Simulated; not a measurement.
Computed results, one entry a study.

### 1T-SnSTe bilayer (AB) in a perpendicular field

The cell holds 6 atoms: 2 Te, 2 Sn and 2 S. Its edges and angles: a = 3.795 Å, b = 3.795 Å, c = 27.460 Å, α = 90.0°, β = 90.0°, γ = 120.0°. Regions: layer 1: 1T-SnSTe, 3 atoms (1 Te, 1 Sn and 1 S); layer 2: 1T-SnSTe, 3 atoms (1 Te, 1 Sn and 1 S). Vacuum lies along c.

```yaml
method: plane-wave DFT, LDA, built-in PAW (and 8 further levels or steps)
program: unnamed code
settings_of_one_run: cutoff 420 eV, 12×12×1 k-mesh, smearing width 0.05 eV, 2 layers, stack 1T-SnSTe bilayer (AB), PAW set soft 2
cost: 18 runs, 8 min in all on 4 threads of Arm Neoverse V1, shared host (the runs of this entry)
notes: The program’s warnings: xc potential rough in thin density. Across the functionals the thickness runs from 11.49 to 11.66 Å; those runs use a coarser k-mesh, so they are to be compared with each other. There is no gap over 0.03 eV, with or without the field. Spin-orbit coupling is left out, which matters for the bands of elements this heavy.
gap_without_field: none
work_function_upper_face: 5.69 eV
step_between_the_vacuum_levels: 0.716 eV
equivalent_conductor_thickness_atoms_held: 11.7 Å
equivalent_conductor_thickness_atoms_relaxed: 11.7 Å
equivalent_conductor_thickness_lda: 11.7 Å
equivalent_conductor_thickness_pbe: 11.6 Å
equivalent_conductor_thickness_r2scan: 11.5 Å
equivalent_conductor_thickness_hse06: 11.5 Å
```

The induced dipole equals that of a perfect conductor 11.65 Å thick, while the outer atoms lie 9.46 Å apart. The two faces differ: the vacuum level above lies 0.72 eV higher than the one below.

[Logs are printed without paths, hosts, clocks, repeated set-up lines and the standing remarks that a program may print on its own settings, such as how far it seeks lower states.]

[Hosts, paths, dates, database ids (printed as entryN), source tags and the programs' standing remarks are cut or masked in the printed files.]

[Maps of the electrostatic potential energy from the program leave out the sawtooth potential of an applied field or a dipole correction, so their vacuum need not be flat; planar profiles and work functions include it.]
